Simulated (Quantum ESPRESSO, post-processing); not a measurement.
# 1T-ZrSe2, 1 layer: parallel layout and speed, part 3 of 3

Which layout of ranks, pools and threads suits 1T-ZrSe2, 1 layer? The physics should not care; the clock does.

Quantum ESPRESSO 7.5; plane-wave DFT, PBE, SG15 norm-conserving pseudopotentials.

So far. Step 5 (Self-consistent run: 2 ranks, 2 pools, 2 threads a rank): Counted from each run's own zero (the valence top), the vacuum level differs from the first run's by -3 meV. Step 6 (Ground state: 2 ranks, 1 pool, 2 threads a rank): Counted from each run's own zero (the valence top), the vacuum level differs from the first run's by -1 meV.

**7. Self-consistent run: 1 rank, 1 pool, 4 threads a rank**

Input file c5.in:

```
&control
  prefix = 'c5'
  outdir = './out'
  pseudo_dir = './pseudo'
  calculation = 'scf'
  tprnfor = .true.
/
&system
  ibrav = 0
  nat = 3
  ntyp = 2
  ecutwfc = 60
  ecutrho = 240
  occupations = 'smearing'
  smearing = 'fd'
  degauss = 0.004
  assume_isolated = 'esm'
  esm_bc = 'bc1'
/
&electrons
  conv_thr = 1e-07
  mixing_beta = 0.4
  electron_maxstep = 120
  mixing_mode = 'local-TF'
/
ATOMIC_SPECIES
  Se  78.9710  Se_ONCV_PBE-1.2.upf
  Zr  91.2240  Zr_ONCV_PBE-1.2.upf
CELL_PARAMETERS angstrom
  3.80000000000000 0.00000000000000 0.00000000000000
  -1.90000000000000 3.29089653438087 0.00000000000000
  0.00000000000000 0.00000000000000 20.46334616616166
ATOMIC_POSITIONS crystal
  Se  0.666666666667 0.333333333333 -0.084623163241
  Zr  0.000000000000 0.000000000000 0.000000000000
  Se  0.333333333333 0.666666666667 0.084623163241
K_POINTS automatic
  6 6 1 0 0 0
```

Run with:

```sh
> OMP_NUM_THREADS=4 pw.x -nk 1 -in c5.in > c5.out
```

Log:

```text
[banner, memory and clock lines left out]
Program PWSCF v.7.5 starts
[...]
Message from routine setup:
[...]
number of electrons       =        24.00
     number of Kohn-Sham states=           16
     kinetic-energy cutoff     =      60.0000  Ry
     charge density cutoff     =     240.0000  Ry
[...]
number of k points=     7  Fermi-Dirac smearing, width (Ry)=  0.0040
[...]
Dense  grid:   108449 G-vectors     FFT dimensions: (  36,  36, 192)
[...]
negative rho (up, down):  2.833E-04 0.000E+00
     Starting wfcs are random
[...]
negative rho (up, down):  2.934E-04 0.000E+00
[...]
estimated scf accuracy    <       0.34586262 Ry
[...]
negative rho (up, down):  1.160E-03 0.000E+00
[...]
estimated scf accuracy    <       0.13732299 Ry
[...]
negative rho (up, down):  6.764E-05 0.000E+00
[...]
estimated scf accuracy    <       0.00999459 Ry
[...]
negative rho (up, down):  9.641E-05 0.000E+00
[...]
estimated scf accuracy    <       0.01550326 Ry
[...]
negative rho (up, down):  2.973E-05 0.000E+00
[...]
estimated scf accuracy    <       0.03985285 Ry
[...]
negative rho (up, down):  1.259E-06 0.000E+00
[...]
estimated scf accuracy    <       0.01037948 Ry
[...]
estimated scf accuracy    <       0.00766432 Ry
[...]
estimated scf accuracy    <       0.00167773 Ry
[...]
estimated scf accuracy    <       0.00099086 Ry
[...]
negative rho (up, down):  5.518E-06 0.000E+00
[...]
estimated scf accuracy    <       0.00053416 Ry
[...]
negative rho (up, down):  1.112E-04 0.000E+00
[...]
estimated scf accuracy    <       0.00215450 Ry
[...]
negative rho (up, down):  1.673E-05 0.000E+00
[...]
estimated scf accuracy    <       0.00034637 Ry
[...]
negative rho (up, down):  9.069E-05 0.000E+00
[...]
estimated scf accuracy    <       0.00113049 Ry
[...]
negative rho (up, down):  6.813E-05 0.000E+00
[...]
estimated scf accuracy    <       0.00444618 Ry
[...]
negative rho (up, down):  2.203E-04 0.000E+00
[...]
estimated scf accuracy    <       0.00233622 Ry
[...]
negative rho (up, down):  1.305E-04 0.000E+00
[...]
estimated scf accuracy    <       0.00123809 Ry
[...]
negative rho (up, down):  3.604E-05 0.000E+00
[...]
estimated scf accuracy    <       0.00094997 Ry
[...]
negative rho (up, down):  3.829E-05 0.000E+00
[...]
estimated scf accuracy    <       0.00005720 Ry
[...]
negative rho (up, down):  2.969E-05 0.000E+00
[...]
estimated scf accuracy    <       0.00000865 Ry
[...]
negative rho (up, down):  8.139E-06 0.000E+00
[...]
estimated scf accuracy    <       0.00000283 Ry
[...]
negative rho (up, down):  7.949E-08 0.000E+00
[...]
estimated scf accuracy    <       0.00000056 Ry
[...]
negative rho (up, down):  5.360E-06 0.000E+00
[...]
estimated scf accuracy    <       0.00000063 Ry
[...]
negative rho (up, down):  7.888E-06 0.000E+00
[...]
estimated scf accuracy    <       0.00000331 Ry
[...]
negative rho (up, down):  6.185E-06 0.000E+00
[...]
estimated scf accuracy    <       0.00000153 Ry
[...]
negative rho (up, down):  2.462E-08 0.000E+00
[...]
estimated scf accuracy    <       0.00000072 Ry
[...]
negative rho (up, down):  3.726E-06 0.000E+00
[...]
estimated scf accuracy    <       0.00000016 Ry
[...]
the Fermi energy is    -5.4032 ev
!    total energy              =    -132.97708746 Ry
     estimated scf accuracy    <       0.00000005 Ry
     smearing contrib. (-TS)   =      -0.00062846 Ry
     internal energy E=F+TS    =    -132.97645901 Ry
[...]
one-electron contribution =     442.28287660 Ry
     hartree contribution      =    -225.60859221 Ry
     xc contribution           =     -19.92511131 Ry
     ewald contribution        =    -329.72563209 Ry
     convergence has been achieved in  27 iterations
[...]
Total force =     0.072215     Total SCF correction =     0.000451
[...]
```

Elapsed: 2.4 min, on 1 MPI rank of AMD EPYC 9R45, shared host; peak memory 0.2 GiB.

Read from the output:

* Fermi energy: -5.403 eV
* valence top, on the run's zero: -5.451 eV
* conduction bottom, on the run's zero: -5.323 eV
* gap by band count: 0.1289 eV
* vacuum line at the lower end of the cell, over the valence top: 5.451 eV
* vacuum line at the upper end of the cell, over the valence top: 5.451 eV

The program's own clock; routines nest. Time by routine:

```csv
routine,wall time (s),calls
PWSCF,140.7,1
electrons,136.8,1
c_bands,118.7,27
fftw,116.8,30540
cegterg,116,196
h_psi,113.6,1607
vloc_psi,110.5,1607
sum_band,11.98,27
mix_rho,4.7,27
init_run,3.68,1
wfcinit,2.36,1
calbec,2.07,1635
h_psi:calbec,2.05,1607
init_us_2,1.47,392
```

Counted from each run's own zero (the valence top), the vacuum level differs from the first run's by -4 meV.

**8. Ground state: 2 ranks, 2 pools, 1 thread a rank**

c6.in, as its differences from the input of step 7:

```diff
@@ -1,3 +1,3 @@
 &control
-  prefix = 'c5'
+  prefix = 'c6'
   outdir = './out'
```

Run with:

```sh
> OMP_NUM_THREADS=1 mpirun -n 2 pw.x -nk 2 -in c6.in > c6.out
```

Log:

```text
[banner, memory and clock lines left out]
Program PWSCF v.7.5 starts
[...]
Message from routine setup:
[...]
number of electrons       =        24.00
     number of Kohn-Sham states=           16
     kinetic-energy cutoff     =      60.0000  Ry
     charge density cutoff     =     240.0000  Ry
[...]
number of k points=     7  Fermi-Dirac smearing, width (Ry)=  0.0040
[...]
Dense  grid:   108449 G-vectors     FFT dimensions: (  36,  36, 192)
[...]
negative rho (up, down):  2.833E-04 0.000E+00
     Starting wfcs are random
[...]
negative rho (up, down):  3.112E-04 0.000E+00
[...]
estimated scf accuracy    <       0.32062434 Ry
[...]
negative rho (up, down):  1.240E-03 0.000E+00
[...]
estimated scf accuracy    <       0.13734257 Ry
[...]
negative rho (up, down):  6.285E-05 0.000E+00
[...]
estimated scf accuracy    <       0.00716520 Ry
[...]
estimated scf accuracy    <       0.01643398 Ry
[...]
negative rho (up, down):  3.176E-06 0.000E+00
[...]
estimated scf accuracy    <       0.01732660 Ry
[...]
negative rho (up, down):  2.104E-06 0.000E+00
[...]
estimated scf accuracy    <       0.00514606 Ry
[...]
estimated scf accuracy    <       0.00726895 Ry
[...]
estimated scf accuracy    <       0.00317824 Ry
[...]
estimated scf accuracy    <       0.00173023 Ry
[...]
negative rho (up, down):  3.095E-04 0.000E+00
[...]
estimated scf accuracy    <       0.00150241 Ry
[...]
negative rho (up, down):  6.947E-04 0.000E+00
[...]
estimated scf accuracy    <       0.00132126 Ry
[...]
negative rho (up, down):  5.530E-04 0.000E+00
[...]
estimated scf accuracy    <       0.00142228 Ry
[...]
negative rho (up, down):  2.675E-04 0.000E+00
[...]
estimated scf accuracy    <       0.00097698 Ry
[...]
negative rho (up, down):  1.878E-04 0.000E+00
[...]
estimated scf accuracy    <       0.00031338 Ry
[...]
negative rho (up, down):  1.218E-04 0.000E+00
[...]
estimated scf accuracy    <       0.00021874 Ry
[...]
negative rho (up, down):  2.111E-04 0.000E+00
[...]
estimated scf accuracy    <       0.00019387 Ry
[...]
negative rho (up, down):  3.578E-05 0.000E+00
[...]
estimated scf accuracy    <       0.00025512 Ry
[...]
negative rho (up, down):  1.066E-03 0.000E+00
[...]
estimated scf accuracy    <       0.00194924 Ry
[...]
negative rho (up, down):  4.832E-04 0.000E+00
[...]
estimated scf accuracy    <       0.00045385 Ry
[...]
negative rho (up, down):  1.906E-04 0.000E+00
[...]
estimated scf accuracy    <       0.00057357 Ry
[...]
negative rho (up, down):  1.419E-04 0.000E+00
[...]
estimated scf accuracy    <       0.00011554 Ry
[...]
negative rho (up, down):  7.178E-05 0.000E+00
[...]
estimated scf accuracy    <       0.00009899 Ry
[...]
negative rho (up, down):  5.625E-05 0.000E+00
[...]
estimated scf accuracy    <       0.00007097 Ry
[...]
negative rho (up, down):  2.379E-05 0.000E+00
[...]
estimated scf accuracy    <       0.00005994 Ry
[...]
negative rho (up, down):  2.973E-05 0.000E+00
[...]
estimated scf accuracy    <       0.00000195 Ry
[...]
negative rho (up, down):  7.314E-06 0.000E+00
[...]
estimated scf accuracy    <       0.00000181 Ry
[...]
negative rho (up, down):  5.210E-06 0.000E+00
[...]
estimated scf accuracy    <       0.00000121 Ry
[...]
negative rho (up, down):  3.737E-06 0.000E+00
[...]
estimated scf accuracy    <       0.00000047 Ry
[...]
negative rho (up, down):  1.398E-05 0.000E+00
[...]
estimated scf accuracy    <       0.00000074 Ry
[...]
negative rho (up, down):  7.689E-06 0.000E+00
[...]
estimated scf accuracy    <       0.00000084 Ry
[...]
negative rho (up, down):  5.484E-06 0.000E+00
[...]
estimated scf accuracy    <       0.00000045 Ry
[...]
the Fermi energy is    -5.4033 ev
!    total energy              =    -132.97708745 Ry
     estimated scf accuracy    <          3.3E-09 Ry
     smearing contrib. (-TS)   =      -0.00062825 Ry
     internal energy E=F+TS    =    -132.97645921 Ry
[...]
one-electron contribution =     442.27952161 Ry
     hartree contribution      =    -225.60517851 Ry
     xc contribution           =     -19.92517021 Ry
     ewald contribution        =    -329.72563209 Ry
     convergence has been achieved in  32 iterations
[...]
Total force =     0.072312     Total SCF correction =     0.000053
[...]
```

It took 37 s on 2 MPI ranks; peak memory 0.33 GiB; 74 s of CPU time.

This step gave:

| Quantity | Value |
| --- | --- |
| valence top, on the run's zero | -5.452 eV |
| vacuum line at the lower end of the cell, over the valence top | 5.452 eV |
| vacuum line at the upper end of the cell, over the valence top | 5.452 eV |

The program's own clock; routines nest. Time by routine:

| routine | wall time (s) | calls |
| --- | --- | --- |
| PWSCF | 36.37 | 1 |
| electrons | 34.65 | 1 |
| c_bands | 21.07 | 32 |
| cegterg | 18.56 | 133 |
| h_psi | 15.18 | 936 |
| vloc_psi | 11.85 | 936 |
| fftw | 11.57 | 18566 |
| mix_rho | 9.64 | 32 |
| ffts | 3.89 | 3597 |
| sum_band | 2.06 | 32 |
| calbec | 1.74 | 952 |
| h_psi:calbec | 1.7 | 936 |
| v_of_rho | 1.6 | 33 |
| init_run | 1.58 | 1 |

Counted from each run's own zero (the valence top), the vacuum level differs from the first run's by -4 meV.

**9. Self-consistent run: 1 rank, 1 pool, 1 thread a rank**

c7.in, as its differences from the input of step 8:

```diff
@@ -1,3 +1,3 @@
 &control
-  prefix = 'c6'
+  prefix = 'c7'
   outdir = './out'
```

Run with:

```sh
> OMP_NUM_THREADS=1 pw.x -nk 1 -in c7.in > c7.out
```

Log:

```text
[banner, memory and clock lines left out]
Program PWSCF v.7.5 starts
[...]
Message from routine setup:
[...]
number of electrons       =        24.00
     number of Kohn-Sham states=           16
     kinetic-energy cutoff     =      60.0000  Ry
     charge density cutoff     =     240.0000  Ry
[...]
number of k points=     7  Fermi-Dirac smearing, width (Ry)=  0.0040
[...]
Dense  grid:   108449 G-vectors     FFT dimensions: (  36,  36, 192)
[...]
negative rho (up, down):  2.833E-04 0.000E+00
     Starting wfcs are random
[...]
negative rho (up, down):  2.944E-04 0.000E+00
[...]
estimated scf accuracy    <       0.34586262 Ry
[...]
negative rho (up, down):  1.169E-03 0.000E+00
[...]
estimated scf accuracy    <       0.13736675 Ry
[...]
negative rho (up, down):  6.964E-05 0.000E+00
[...]
estimated scf accuracy    <       0.01004025 Ry
[...]
negative rho (up, down):  9.708E-05 0.000E+00
[...]
estimated scf accuracy    <       0.01543469 Ry
[...]
negative rho (up, down):  2.266E-05 0.000E+00
[...]
estimated scf accuracy    <       0.04088140 Ry
[...]
negative rho (up, down):  7.821E-07 0.000E+00
[...]
estimated scf accuracy    <       0.01061137 Ry
[...]
estimated scf accuracy    <       0.00784668 Ry
[...]
estimated scf accuracy    <       0.00175349 Ry
[...]
estimated scf accuracy    <       0.00100167 Ry
[...]
negative rho (up, down):  1.358E-05 0.000E+00
[...]
estimated scf accuracy    <       0.00045087 Ry
[...]
negative rho (up, down):  1.190E-04 0.000E+00
[...]
estimated scf accuracy    <       0.00194650 Ry
[...]
negative rho (up, down):  5.419E-05 0.000E+00
[...]
estimated scf accuracy    <       0.00038725 Ry
[...]
negative rho (up, down):  7.716E-05 0.000E+00
[...]
estimated scf accuracy    <       0.00262025 Ry
[...]
negative rho (up, down):  1.011E-04 0.000E+00
[...]
estimated scf accuracy    <       0.00386103 Ry
[...]
negative rho (up, down):  2.282E-04 0.000E+00
[...]
estimated scf accuracy    <       0.00230660 Ry
[...]
negative rho (up, down):  1.957E-04 0.000E+00
[...]
estimated scf accuracy    <       0.00129435 Ry
[...]
negative rho (up, down):  3.549E-05 0.000E+00
[...]
estimated scf accuracy    <       0.00119403 Ry
[...]
negative rho (up, down):  3.433E-05 0.000E+00
[...]
estimated scf accuracy    <       0.00005775 Ry
[...]
negative rho (up, down):  4.426E-05 0.000E+00
[...]
estimated scf accuracy    <       0.00002699 Ry
[...]
negative rho (up, down):  4.063E-06 0.000E+00
[...]
estimated scf accuracy    <       0.00000340 Ry
[...]
negative rho (up, down):  8.390E-07 0.000E+00
[...]
estimated scf accuracy    <       0.00001228 Ry
[...]
negative rho (up, down):  8.659E-07 0.000E+00
[...]
estimated scf accuracy    <       0.00000083 Ry
[...]
negative rho (up, down):  6.485E-06 0.000E+00
[...]
estimated scf accuracy    <       0.00000471 Ry
[...]
negative rho (up, down):  1.254E-05 0.000E+00
[...]
estimated scf accuracy    <       0.00000018 Ry
[...]
negative rho (up, down):  9.466E-06 0.000E+00
[...]
estimated scf accuracy    <       0.00000055 Ry
[...]
negative rho (up, down):  5.791E-06 0.000E+00
[...]
estimated scf accuracy    <       0.00000011 Ry
[...]
negative rho (up, down):  9.067E-06 0.000E+00
[...]
estimated scf accuracy    <       0.00000165 Ry
[...]
the Fermi energy is    -5.4024 ev
!    total energy              =    -132.97708748 Ry
     estimated scf accuracy    <          6.3E-09 Ry
     smearing contrib. (-TS)   =      -0.00062847 Ry
     internal energy E=F+TS    =    -132.97645900 Ry
[...]
one-electron contribution =     442.28081034 Ry
     hartree contribution      =    -225.60651006 Ry
     xc contribution           =     -19.92512720 Ry
     ewald contribution        =    -329.72563209 Ry
     convergence has been achieved in  28 iterations
[...]
Total force =     0.072268     Total SCF correction =     0.000116
[...]
```

Wall time 50 s (1 MPI rank); peak memory 0.21 GiB.

Numbers from this step:

| Item | Value |
| --- | --- |
| Fermi energy | -5.402 eV |
| valence top, on the run's zero | -5.451 eV |
| conduction bottom, on the run's zero | -5.322 eV |
| gap by band count | 0.1288 eV |
| vacuum line at the lower end of the cell, over the valence top | 5.451 eV |
| vacuum line at the upper end of the cell, over the valence top | 5.451 eV |

The program's own clock; routines nest. Time by routine:

```csv
routine,wall time (s),calls
PWSCF,49.65,1
electrons,47.77,1
c_bands,35.01,28
cegterg,32.58,203
h_psi,26.31,1671
vloc_psi,20.5,1671
fftw,19.95,32316
mix_rho,8.46,28
ffts,3.42,3183
calbec,3.05,1699
h_psi:calbec,2.99,1671
sum_band,2.93,28
add_vuspsi,2.65,1671
init_run,1.69,1
```

Counted from each run's own zero (the valence top), the vacuum level differs from the first run's by -5 meV.

**10. The series side by side**

All levels:

```csv
level,vacuum level over the valence top (eV),its change from the first (meV),energy from the first (meV an atom),SCF iterations,wall time (s),peak memory (GiB),CPU time (s)
"4 ranks, 4 pools, 1 thread a rank",5.456,0,0,37,29.78,0.54,118.2
"4 ranks, 2 pools, 1 thread a rank",5.453,-3.02,1.81e-4,29,20.89,0.42,82.7
"4 ranks, 1 pool, 1 thread a rank",5.452,-3.965,8.84e-4,35,19.15,0.33,75.76
"2 ranks, 2 pools, 2 threads a rank",5.453,-2.795,-0.002812,27,56.79,0.33,140.3
"2 ranks, 1 pool, 2 threads a rank",5.455,-1.025,-0.003311,26,24.48,0.27,68.82
"1 rank, 1 pool, 4 threads a rank",5.451,-4.095,-0.001338,27,141.3,0.2,264.1
"2 ranks, 2 pools, 1 thread a rank",5.452,-3.965,-0.001769,32,37.05,0.33,73.72
"1 rank, 1 pool, 1 thread a rank",5.451,-4.945,-0.001406,28,50.25,0.21,50.13
```

**11. A check by hand**

Efficiency = (t₁ n₁)/(t₂ n₂) an iteration = (50.2/28 × 1) / (19.1/35 × 4) = 0.82.

**12. Outcome**

```yaml
fastest: 4 ranks, 1 pool, 1 thread a rank: 19 s, 35 iterations
slowest_that_converged: 1 rank, 1 pool, 4 threads a rank: 2.4 min, 27 iterations
largest_change_of_the_vacuum_level: 5 meV
```

In words: The fastest choice is 4 ranks, 1 pool, 1 thread a rank: 19 s, 35 iterations. From 1 to 4 cores the time an iteration falls from 1.8 to 0.55 s, a parallel efficiency of 82 % by this measure and of 66 % in wall time; iterations differ in number and cost. On all 4 cores the layouts span 0.55 s (4 ranks, 1 pool, 1 thread a rank) to 5.2 s an iteration (1 rank, 1 pool, 4 threads a rank), and 0.2 to 0.54 GiB. Some layouts with several threads a rank ran hardly faster than one core, or slower; the cause (binding, or neighbours on the host) was not examined. The vacuum level differs by up to 5 meV between layouts, the slack that the SCF threshold leaves. Iteration counts run from 26 to 37 with the layout alone. The times come from a shared host and are rough. Peak memory is sampled during the run and can miss the peak. The geometry is as built, not relaxed.

[Logs are printed without paths, hosts, clocks, repeated set-up lines and the standing remarks that a program may print on its own settings, such as how far it seeks lower states.]

[Hosts, paths, dates, database ids (printed as entryN), source tags and the programs' standing remarks are cut or masked in the printed files.]

[Maps of the electrostatic potential energy from the unnamed code leave out the sawtooth potential of an applied field or a dipole correction, so their vacuum need not be flat; planar profiles and work functions include it.]
